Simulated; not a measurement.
## SnSe2/MgBr2: band offsets and transmission through a thin layer

Wanted: offsets, T(E) and decay with thickness for SnSe2/MgBr2. The lead is SnSe2 1T layers and the layer set into it MgBr2 1T layers, on a common net of side 3.84 Å (+0.0 % and +0.3 % against typed lattice constants near PBE's). Layer spacings come from each crystal relaxed along the normal on that net, and the joins take the mean spacing. The first steps treat the bulk crystals alone. r2SCAN has lattice constants of its own, so the true strain differs.

Method: r2SCAN+D3(BJ) DFT, plane waves, PAW files, in the first sound run; inputs show where later runs differ.

## 1. The structure

The structure is trigonal, space group P-3m1 (No. 164). The conventional cell has a = 3.840 Å, b = 3.840 Å, c = 6.140 Å, α = 90.00°, β = 90.00°, γ = 120.00°. Nearest to Se lie 3 Sn at 2.73 Å. Nearest to Sn lie 6 Se at 2.73 Å. Farther neighbours and most contacts between anions are not listed.

## 2. Relaxing along the normal, strain 0, crystal SnSe2 1T layers

The crystal is held to the common net and relaxed along the normal.

input.yaml

```yaml
crystal:
  lattice:
    - [3.84, 0.0, 0.0]
    - [-1.92, 3.3255375505, 0.0]
    - [0.0, 0.0, 6.14]
  atoms:
    - { symbol: Se, position: [0.3333333333, 0.6666666667, 0.0] }
    - { symbol: Sn, position: [0.0, 0.0, 0.2589576547] }
    - { symbol: Se, position: [0.6666666667, 0.3333333333, 0.5179153094] }
kpoints:
  mp_grid: { grid: [8, 8, 4] }
scf:
  occupations: { method: fixed }
  max_iter: 120
hamiltonian:
  xc: r2scan
  dispersion: d3bj
output: {}
relax:
  f_tol: 0.01
  max_steps: 40
  cell: { fix: [a, b, angles] }
```

Run with:

```
> dft run input.yaml --threads 4 --pin off --max-ram 10240MiB --backend cpu --events-out ev --progress --plain --runs-dir out
```

Numbers of over 12 decimals in the logs are rounded to 6 here.

What it wrote:

```text
Warning: the engine holds no damping parameters fitted to this dispersion correction and functional, so the run takes those fitted to r2scan beside the three-body term, which d3bj leaves out (hamiltonian.dispersion, under Limitations)
Engine: dft, aarch64-unknown-linux-gnu
Pseudopotentials: kind: paw
Pseudopotential: Se, paw, valence charge 16, recommended cutoff 500 eV (meta_gga), Se.paw
Pseudopotential: Sn, paw, valence charge 14, recommended cutoff 500 eV (meta_gga), Sn.paw
Functional definition: r2SCAN
  parameter k0 = 0.174
  parameter k1 = 0.065
  parameter a1 = 4.9479
  exchange = r2scan_x(k0 = k0, k1 = k1, a1 = a1)
  correlation = r2scan_c
Crystal: 3 atoms, lattice volume = 78.408 Å³
Basis set: ecut = 500 eV, 1985 PW (Γ), exchange–correlation on 120×120×180 points (64 copies of the dense FFT grid, shifted against one another)
Bands: 28, of which v1, the nominal top of the filled ones, is band 23 counted from 1 (22 counted from 0)
Symmetry: 12 space group operations
Space group: P-3m1 (ITA 164), of the structure as read, at distance tolerance 4.3e-5 Å
k-points: 35 of 256
Non-local potential: Se, projectors of the file, l = 0: 2, l = 1: 2, l = 2: 3, l = 3: 1
Non-local potential: Sn, projectors of the file, l = 0: 2, l = 1: 2, l = 2: 2, l = 3: 2
PAW form: soft (Blöchl's): semilocal exchange-correlation on the pseudo side does not see the compensation charge
PAW frozen core: Se, regenerated for the run's functional (the file was generated under x = pbe(κ = 0.804, μ = 0.219515), c = pbe(β = 0.066725))
PAW frozen core: Sn, regenerated for the run's functional (the file was generated under x = pbe(κ = 0.804, μ = 0.219515), c = pbe(β = 0.066725))
PAW one-centre angular grid: Se, 590 points (default); XC on 160 Gauss nodes
PAW one-centre angular grid: Sn, 590 points (default); XC on 249 of its mesh's 2787 points in the sphere
Initial density: superposition of atomic densities (neutral atoms: chi_scale 0, normalization atom), corrected by the library's trained network
Initial wavefunctions: pseudopotential atomic-orbital guess
Functional: x = r2scan, c = r2scan; τ floored in thin density (d = 2e-4 eV/Å³)
SCF iter   1: F=—  HF=-16996.637216 eV  |F-HF|=—  |Δ(HF+E_count)|=         —  Δρ=6.70e-3  dr2=5.68e-2  dr2_τ=6.47e-3  ethr=1.77e-3  ⟨swp⟩=5.0  Hψ=3573  notcnv=0  defer=104
preconditioner: auto → Resta (q_TF=auto, 2.496 Å⁻¹)  ε∞=2.6  [insulator: Δε(μ)=1.004 eV  Ē_g=16.801 eV  n_scr=22 (ndim 8)  ℏωp=21.4 eV  f_vac=0.061  ε∞_Penn≈2.6]
SCF iter   2: F=—  HF=-16996.648635 eV  |F-HF|=—  |Δ(HF+E_count)|=   1.14e-2  Δρ=3.03e-3  dr2=5.16e-3  dr2_τ=2.40e-4  ethr=1.23e-4  ⟨swp⟩=3.0  Hψ=2109  notcnv=0  defer=104
SCF iter   3: F=—  HF=-16996.649069 eV  |F-HF|=—  |Δ(HF+E_count)|=   4.34e-4  Δρ=1.20e-3  dr2=7.86e-4  dr2_τ=1.45e-5  ethr=1.12e-5  ⟨swp⟩=2.9  Hψ=1744  notcnv=0  defer=70
automatic band count: iteration 3 solves 27 bands in place of 28: the levels show a gap, and the empty bands left out lie too high to hold charge; the band table lists the bands solved (type scf.n_extra_bands for more)
SCF iter   4: F=—  HF=-16996.649162 eV  |F-HF|=—  |Δ(HF+E_count)|=   9.34e-5  Δρ=2.18e-4  dr2=2.22e-5  dr2_τ=9.59e-7  ethr=1.71e-6  ⟨swp⟩=2.0  Hψ=1283  notcnv=0  defer=70
SCF iter   5: F=—  HF=-16996.649175 eV  |F-HF|=—  |Δ(HF+E_count)|=   1.30e-5  Δρ=6.52e-5  dr2=2.22e-6  dr2_τ=5.76e-8  ethr=4.83e-8  ⟨swp⟩=2.0  Hψ=1692  notcnv=0
SCF iter   6: F=-16996.649177 eV  HF=-16996.649177 eV  |F-HF|=1.22e-8  |Δ(HF+E_count)|=   1.55e-6  Δρ=7.78e-6  dr2=5.34e-8  dr2_τ=6.71e-10  ethr=2.17e-10  ⟨swp⟩=3.6  Hψ=3951  notcnv=0
SCF 1 converged in 6 iterations: F = -16996.649177 eV  dr2 = 5.34e-8
  greatest PAW one-centre occupation: 1.000 electrons in one spin orbital (limit 2), on the Se atom at site 2 (counted from 0), in its partial waves of l = 2
relax step   1: F+E_penalty+E_count = -16996.64917658 eV  Δ(F+E_penalty+E_count) = +0.000e0 eV  max|allowed force component| = 2.394e-1 eV/Å  Δτ_max = 0.0000 Å  P = -0.937 GPa  Ω = 78.408 Å³  fix = [a, b, alpha, beta, gamma]  reactions: a -0.879, b -0.879 GPa  (6 SCF iters, dr2 threshold 1.00e-7 eV, accepted)
Crystal: 3 atoms, lattice volume = 79.331 Å³
Initial density: handed on by an earlier stage of this run
Initial wavefunctions: those handed on with the density
iter 1 solved again at ethr=6.62e-5 eV; its pass at ethr=3.10e-3 eV (dr2=3.05e-2 eV) is discarded
SCF iter   1: F=—  HF=-16996.545716 eV  |F-HF|=—  |Δ(HF+E_count)|=         —  Δρ=5.91e-3  dr2=2.56e-2  dr2_τ=4.34e-2  ethr=6.62e-5  ⟨swp⟩=1.7  Hψ=4073  notcnv=0  defer=59
automatic band count: iteration 1 solves 27 bands in place of 28: the levels show a gap, and the empty bands left out lie too high to hold charge; the band table lists the bands solved (type scf.n_extra_bands for more)
preconditioner: auto → Resta (q_TF=auto, 2.491 Å⁻¹)  ε∞=2.7  [insulator: Δε(μ)=1.139 eV  Ē_g=16.516 eV  n_scr=22 (ndim 8)  ℏωp=21.3 eV  f_vac=0.110  ε∞_Penn≈2.7]
SCF iter   2: F=—  HF=-16996.618975 eV  |F-HF|=—  |Δ(HF+E_count)|=   7.33e-2  Δρ=2.86e-3  dr2=4.88e-3  dr2_τ=5.38e-5  ethr=5.57e-5  ⟨swp⟩=2.9  Hψ=1331  notcnv=0  defer=70
SCF iter   3: F=—  HF=-16996.619204 eV  |F-HF|=—  |Δ(HF+E_count)|=   2.30e-4  Δρ=6.59e-4  dr2=3.44e-4  dr2_τ=1.09e-5  ethr=1.06e-5  ⟨swp⟩=2.1  Hψ=1321  notcnv=0  defer=70
SCF iter   4: F=—  HF=-16996.619372 eV  |F-HF|=—  |Δ(HF+E_count)|=   1.68e-4  Δρ=1.82e-4  dr2=2.73e-5  dr2_τ=9.39e-7  ethr=7.48e-7  ⟨swp⟩=2.0  Hψ=1820  notcnv=0  defer=70
SCF iter   5: F=—  HF=-16996.619379 eV  |F-HF|=—  |Δ(HF+E_count)|=   7.03e-6  Δρ=6.04e-5  dr2=3.29e-6  dr2_τ=7.41e-8  ethr=5.93e-8  ⟨swp⟩=2.0  Hψ=1750  notcnv=0  defer=2
SCF iter   6: F=-16996.619381 eV  HF=-16996.619381 eV  |F-HF|=1.46e-7  |Δ(HF+E_count)|=   1.31e-6  Δρ=1.59e-5  dr2=2.19e-7  dr2_τ=2.83e-9  ethr=6.52e-10  ⟨swp⟩=3.1  Hψ=3986  notcnv=0
SCF 2 converged in 6 iterations: F = -16996.619381 eV  dr2 = 2.19e-7
relax step   2: F+E_penalty+E_count = -16996.61938094 eV  Δ(F+E_penalty+E_count) = +2.980e-2 eV  max|allowed force component| = 6.275e-1 eV/Å  Δτ_max = 0.0969 Å  P = +1.827 GPa  Ω = 79.331 Å³  energy of the carried Pulay correction = -3.467e-5 eV  fix = [a, b, alpha, beta, gamma]  (6 SCF iters, dr2 threshold 3.00e-7 eV, rejected (line search))
Crystal: 3 atoms, lattice volume = 78.960 Å³
iter 1 solved again at ethr=2.69e-5 eV; its pass at ethr=3.10e-3 eV (dr2=1.24e-2 eV) is discarded
SCF iter   1: F=—  HF=-16996.662255 eV  |F-HF|=—  |Δ(HF+E_count)|=         —  Δρ=4.04e-3  dr2=1.35e-2  dr2_τ=1.95e-2  ethr=2.69e-5  ⟨swp⟩=2.0  Hψ=3763  notcnv=0  defer=64
automatic band count: iteration 1 solves 27 bands in place of 28: the levels show a gap, and the empty bands left out lie too high to hold charge; the band table lists the bands solved (type scf.n_extra_bands for more)
preconditioner: auto → Resta (q_TF=auto, 2.493 Å⁻¹)  ε∞=2.7  [insulator: Δε(μ)=0.984 eV  Ē_g=16.396 eV  n_scr=22 (ndim 8)  ℏωp=21.3 eV  f_vac=0.082  ε∞_Penn≈2.7]
SCF iter   2: F=—  HF=-16996.655114 eV  |F-HF|=—  |Δ(HF+E_count)|=   7.14e-3  Δρ=1.97e-3  dr2=2.17e-3  dr2_τ=2.34e-5  ethr=2.69e-5  ⟨swp⟩=2.7  Hψ=1322  notcnv=0  defer=68
SCF iter   3: F=—  HF=-16996.655343 eV  |F-HF|=—  |Δ(HF+E_count)|=   2.29e-4  Δρ=5.38e-4  dr2=2.30e-4  dr2_τ=5.66e-6  ethr=4.71e-6  ⟨swp⟩=2.9  Hψ=1681  notcnv=0  defer=70
SCF iter   4: F=—  HF=-16996.655429 eV  |F-HF|=—  |Δ(HF+E_count)|=   8.61e-5  Δρ=1.45e-4  dr2=1.63e-5  dr2_τ=4.53e-7  ethr=5.01e-7  ⟨swp⟩=2.0  Hψ=1817  notcnv=0  defer=70
SCF iter   5: F=—  HF=-16996.655433 eV  |F-HF|=—  |Δ(HF+E_count)|=   3.87e-6  Δρ=4.45e-5  dr2=1.58e-6  dr2_τ=4.83e-8  ethr=3.53e-8  ⟨swp⟩=2.0  Hψ=1750  notcnv=0  defer=3
SCF iter   6: F=—  HF=-16996.655433 eV  |F-HF|=—  |Δ(HF+E_count)|=   2.19e-7  Δρ=1.29e-5  dr2=1.44e-7  dr2_τ=1.76e-9  ethr=3.44e-9  ⟨swp⟩=2.0  Hψ=1750  notcnv=0  defer=1
SCF iter   7: F=—  HF=-16996.655433 eV  |F-HF|=—  |Δ(HF+E_count)|=   1.32e-7  Δρ=3.48e-6  dr2=8.29e-9  dr2_τ=2.30e-10  ethr=3.13e-10  ⟨swp⟩=2.0  Hψ=1400  notcnv=0  defer=1
SCF iter   8: F=—  HF=-16996.655433 eV  |F-HF|=—  |Δ(HF+E_count)|=   4.01e-9  Δρ=6.64e-7  dr2=3.39e-10  dr2_τ=7.58e-12  ethr=1.80e-11  ⟨swp⟩=2.0  Hψ=1740  notcnv=0  defer=1
SCF iter   9: F=-16996.655433 eV  HF=-16996.655433 eV  |F-HF|=1.46e-11  |Δ(HF+E_count)|=  2.04e-10  Δρ=1.39e-7  dr2=1.87e-11  dr2_τ=6.29e-13  ethr=1.00e-12  ⟨swp⟩=6.7  Hψ=4649  notcnv=0
SCF 3 converged in 9 iterations: F = -16996.655433 eV  dr2 = 1.87e-11
relax step   3: F+E_penalty+E_count = -16996.65543315 eV  Δ(F+E_penalty+E_count) = -6.257e-3 eV  max|allowed force component| = 1.051e-2 eV/Å  Δτ_max = 0.0319 Å  P = -0.315 GPa  Ω = 78.960 Å³  energy of the carried Pulay correction = -2.078e-5 eV  fix = [a, b, alpha, beta, gamma]  reactions: a -0.493, b -0.493 GPa  (9 SCF iters, accepted)
[...]
relax step   4: F+E_penalty+E_count = -16996.65551459 eV  Δ(F+E_penalty+E_count) = -8.145e-5 eV  max|allowed force component| = 2.635e-3 eV/Å  Δτ_max = 0.0047 Å  P = -0.316 GPa  Ω = 79.160 Å³  energy of the carried Pulay correction = -2.826e-5 eV  fix = [a, b, alpha, beta, gamma]  reactions: a -0.495, b -0.495 GPa  (6 SCF iters, dr2 threshold 6.90e-9 eV, accepted)
Basis set: ecut = 500 eV, 1985 PW (Γ), exchange–correlation on 120×120×192 points (64 copies of the dense FFT grid, shifted against one another)
Initial wavefunctions: pseudopotential atomic-orbital guess (no wavefunctions were taken with the density)
iter 1 solved again at ethr=1.26e-7 eV; its pass at ethr=3.10e-3 eV (dr2=5.78e-5 eV) is discarded
SCF iter   1: F=—  HF=-16996.655527 eV  |F-HF|=—  |Δ(HF+E_count)|=         —  Δρ=4.69e-5  dr2=3.25e-8  dr2_τ=5.20e-9  ethr=1.26e-7  ⟨swp⟩=3.0  Hψ=6206  notcnv=0  defer=105
preconditioner: auto → Resta (q_TF=auto, 2.492 Å⁻¹)  ε∞=2.6  [insulator: Δε(μ)=1.043 eV  Ē_g=16.897 eV  n_scr=22 (ndim 8)  ℏωp=21.3 eV  f_vac=0.087  ε∞_Penn≈2.6]
SCF iter   2: F=—  HF=-16996.655541 eV  |F-HF|=—  |Δ(HF+E_count)|=   1.44e-5  Δρ=2.36e-5  dr2=8.19e-9  dr2_τ=1.34e-7  ethr=7.07e-11  ⟨swp⟩=2.3  Hψ=1637  notcnv=0  defer=68
SCF iter   3: F=—  HF=-16996.655544 eV  |F-HF|=—  |Δ(HF+E_count)|=   2.85e-6  Δρ=8.47e-7  dr2=2.31e-10  dr2_τ=1.52e-10  ethr=1.78e-11  ⟨swp⟩=2.2  Hψ=1231  notcnv=0  defer=71
SCF iter   4: F=-16996.655544 eV  HF=-16996.655544 eV  |F-HF|=1.46e-11  |Δ(HF+E_count)|=   3.45e-9  Δρ=1.70e-7  dr2=3.00e-11  dr2_τ=1.47e-12  ethr=1.00e-12  ⟨swp⟩=6.5  Hψ=4632  notcnv=0
SCF 5 converged in 4 iterations: F = -16996.655544 eV  dr2 = 3.00e-11
relax step   5: F+E_penalty+E_count = -16996.65554405 eV  Δ(F+E_penalty+E_count) = -2.946e-5 eV  max|allowed force component| = 2.628e-3 eV/Å  Δτ_max = 0.0000 Å  P = -0.315 GPa  Ω = 79.160 Å³  fix = [a, b, alpha, beta, gamma]  reactions: a -0.495, b -0.495 GPa  stress off target by 4.39e-2 GPa on what of the cell is left free  SCF on the basis re-selected at this cell (its energy is not comparable with the rows above)  (4 SCF iters)
basis re-selected at this cell: Δ(F+E_penalty+E_count) = -2.946e-5 eV, ΔP = +0.000 GPa vs the last step (what re-selecting the basis moved, of the pressure what is left beyond the Pulay correction that the steps carried, after the strain that the cell walked since its last selection, with what the two solves' SCF thresholds leave and, on support functions, any second-order correction that the steps lacked; it is no measure of the basis error at this ecutwfc). The dense FFT grid was sized anew with the basis: this SCF ran on 30×30×48 points, the steps before it on 30×30×45, so part of this shift can come from that change (see relax.cell in the input reference). [rest of the remark cut]
SCF converged after 4 iterations
Free energy (F): -16996.655544 eV
Harris-Foulkes:  -16996.655544 eV  (|F-HF|=1.46e-11)
Internal energy: -16996.655544 eV  (E = F + TS)
E sigma→0 (E₀):  -16996.655544 eV
Fermi energy:    7.447060 eV
--- Per-component energies (eV) ---
  E_band       = -909.626603
  E_kinetic    = 424.533277
  E_local      = -6109.707948  (includes V_loc(G=0)·N_el)
  E_nonlocal   = -1221.996585
  E_hartree    = 3126.664279
  E_xc         = -569.591629
  E_vxc        = -313.736800  (∫ρ·V_xc dr)
  E_paw        = -8014.906894  (= ΣΔE_a)
  E_vpaw       = 41.263869  (= ΣTr[D̂ρ^β])
  E_aug_tail   = -0.000422  (compensation charges beyond the density's cutoff)
  E_vtau       = 16.689262  (kinetic-family band-sum trace: ∫τ·v_τ [+ j·A + Jᵃ·Aᵃ] dr)
  E_ewald      = -4628.359597
  E_disp       = -0.495805  (pairwise vdW)
  E_core_change = -2.794221  (= ΣΔE_core)
  E_smearing   = -0.000000  (= −TS)
  E_closure    = 0.000000  (closes the sum)
  Σ components = -16996.655544   (vs F -16996.655544, Δ=0.00e0)
--- Forces (eV/Å), atoms counted from 1 ---
  atom   1  Se     0.00000000     0.00000000    -0.00262812
  atom   2  Sn     0.00000000     0.00000000     0.00000000
  atom   3  Se     0.00000000    -0.00000000     0.00262812
  max |Σ_I F_I| component: 0.00e0 eV/Å
--- Stress (GPa, compression-positive) ---
       -0.494609       0.000000      -0.000000
        0.000000      -0.494609      -0.000000
        0.000000      -0.000000       0.043917
  P = ⅓ Tr σ = -0.3151 GPa (-3.151 kbar)
--- Relaxed structure (4 steps of the walk, 3 accepted, 1 SCFs on fresh bases) ---
  F+E_penalty+E_count = -16996.65554405 eV   max|allowed force component| = 2.628e-3 eV/Å   (the final SCF, on the basis selected at the relaxed cell)
  cell:  # Å, volume = 79.1598 Å³
    - [3.840000, 0, 0]
    - [-1.920000, 3.325538, 0]
    - [0, 0, 6.198856]
  atoms:
    - { symbol: Se, position: [0.333333, 0.666667, 0.00596834] }
    - { symbol: Sn, position: [0, 0, 0.2589576547] }
    - { symbol: Se, position: [0.666667, 0.333333, 0.511947] }
```

Wall time 12 s (4 threads of Arm Neoverse V2, shared host); peak memory 0.63 GiB.

Relaxation path:

```
step  energy less that of the first step (eV)  largest force component (eV/Å)  pressure (GPa)  volume (Å³)
   1                                   0.0000                          0.2394           -0.94        78.41
   2                                   0.0298                          0.6275            1.83        79.33
   3                                  -0.0063                          0.0105           -0.32        78.96
   4                                  -0.0063                          0.0026           -0.32        79.16
  5*                                  -0.0064                          0.0026           -0.32        79.16
```

Relaxation steps marked * repeat the geometry before them on a plane-wave basis chosen anew for their cell, so energy and pressure can jump there. Relaxation step 2 was tried and not accepted.

The run keeps the 12 symmetry operations that it works with, so distortions that break them were not tested.

```
conventional cell, symmetrised  before  after  change
                         a (Å)   3.840  3.840  -0.0 %
                         b (Å)   3.840  3.840  -0.0 %
                         c (Å)   6.140  6.199  +1.0 %
              volume (Å³/atom)   26.14  26.39  +1.0 %
```

The atoms that moved most (Å, as changes of fractional coordinates times the final cell):

```
atom     dx     dy      dz  length
 Se3  0.000  0.000  -0.037   0.037
 Se1  0.000  0.000   0.037   0.037
```

Final coordinates:

```cif
data_structure
_symmetry_space_group_name_H-M 'P 1'
_symmetry_Int_Tables_number 1
_cell_length_a 3.8400
_cell_length_b 3.8400
_cell_length_c 6.1989
_cell_angle_alpha 90.000
_cell_angle_beta 90.000
_cell_angle_gamma 120.000
_cell_volume 79.16
loop_
_atom_site_label
_atom_site_type_symbol
_atom_site_fract_x
_atom_site_fract_y
_atom_site_fract_z
_atom_site_occupancy
Se1 Se 0.33333 0.66667 0.00597 1
Sn2 Sn 0.00000 0.00000 0.25896 1
Se3 Se 0.66667 0.33333 0.51195 1
```

This step gave:

```
free energy  : -16996.6555 eV
Fermi energy : 7.447 eV
pressure     : -0.3151 GPa
```

The relaxation ends with a largest force component of 0.0026 eV/Å.

## 3. The bulk crystal and its band edges, strain 0, crystal SnSe2 1T layers

This step: r2SCAN DFT, plane waves, PAW files.

The band edges of this cell are searched, off the mesh as well.

input.yaml

```yaml
crystal:
  lattice:
    - [3.84, 0.0, 0.0]
    - [-1.92, 3.3255375505, 0.0]
    - [0.0, 0.0, 6.1988564567]
  atoms:
    - { symbol: Se, position: [0.3333333333, 0.6666666667, 0.0059683442] }
    - { symbol: Sn, position: [0.0, 0.0, 0.2589576547] }
    - { symbol: Se, position: [0.6666666667, 0.3333333333, 0.5119469652] }
kpoints:
  mp_grid: { grid: [8, 8, 4] }
  band_path: { path: [VBM, CBM], npoints: 24 }
scf:
  occupations: { method: fixed }
  max_iter: 120
hamiltonian:
  xc: r2scan
output:
  eigenvalues: true
checkpoint:
  write: SnSe2.run
  compress: false
  write_wavefunctions: false
```

What it wrote:

```text
[...]
Crystal: 3 atoms, lattice volume = 79.160 Å³
Basis set: ecut = 500 eV, 1985 PW (Γ), exchange–correlation on 120×120×192 points (64 copies of the dense FFT grid, shifted against one another)
Bands: 28, of which v1, the nominal top of the filled ones, is band 23 counted from 1 (22 counted from 0)
Symmetry: 12 space group operations
[...]
k-points: 35 of 256
[...]
SCF iter   1: F=—  HF=-16996.146458 eV  |F-HF|=—  |Δ(HF+E_count)|=         —  Δρ=6.57e-3  dr2=5.67e-2  dr2_τ=6.89e-3  ethr=1.77e-3  ⟨swp⟩=5.0  Hψ=3577  notcnv=0  defer=102
[...]
SCF iter   6: F=-16996.159739 eV  HF=-16996.159739 eV  |F-HF|=1.06e-8  |Δ(HF+E_count)|=   1.54e-6  Δρ=7.24e-6  dr2=4.71e-8  dr2_τ=5.71e-10  ethr=2.17e-10  ⟨swp⟩=7.7  Hψ=4468  notcnv=0
SCF 1 converged in 6 iterations: F = -16996.159739 eV  dr2 = 4.71e-8
[...]
NSCF: frozen V_eff on 34 k-points
[...]
SCF converged after 6 iterations
Free energy (F): -16996.159739 eV
[...]
Internal energy: -16996.159739 eV  (E = F + TS)
E sigma→0 (E₀):  -16996.159739 eV
Fermi energy:    7.446969 eV
[...]
--- Band table (eV; the first three rows and the last of 35) ---
  k-point 0: bands = [... 19 lower, 6.8387, 7.1151, 7.1151, 7.4027, 8.8425, 10.9774, 12.4832, 12.4832, ... 1 higher]
  k-point 1: bands = [... 19 lower, 6.7771, 6.7771, 7.2065, 7.2065, 9.6784, 10.9679, 12.3422, 12.3422, ... 1 higher]
  k-point 2: bands = [... 19 lower, 6.7348, 6.7348, 7.2794, 7.2794, 10.2185, 10.9169, 12.2089, 12.2089, ... 1 higher]
  k-point 34: bands = [... 19 lower, 3.5101, 4.1497, 6.9778, 7.1067, 9.9253, 12.5873, 12.6317, 13.9679, ... 1 higher]
```

Wall time 8.8 s (4 threads); peak memory 0.56 GiB; 31 s of CPU time.

The column dr2 measures how far the density is from self-consistency, as an energy; F and HF (Harris–Foulkes) agree once it is small.

Numbers from this step:

| Item | Value |
| --- | --- |
| free energy | -16996.1597 eV |
| gap on the k-mesh | 1.043 eV |
| gap on path | 0.8898 eV, by band count; negative where bands overlap |
| edge places on path | 0, 0.7258 1/A along the path |

The electronic bands at the labelled points (eV, zero at the Fermi level (highest filled level under fixed occupations); # counts the bands kept):

```
  point     #3     #4     #5     #6    #7    #8    #9   #10
    VBM  -1.78  -0.61  -0.45   0.04  2.47  4.48  4.66  5.48
halfway  -2.63  -1.92  -0.80  -0.24  1.71  4.80  5.96  6.91
    CBM  -2.39  -2.19  -0.85  -0.58  0.93  4.69  5.86  6.44
```

The searched edges give 0.890 eV, under the 1.04 eV of the mesh, which misses an edge.

(Continued in part 2 of 5.)

[Logs are printed without paths, hosts, clocks, repeated set-up lines and the standing remarks that a program may print on its own settings, such as how far it seeks lower states.]

[Hosts, paths, dates, database ids (printed as entryN), source tags and the programs' standing remarks are cut or masked in the printed files.]
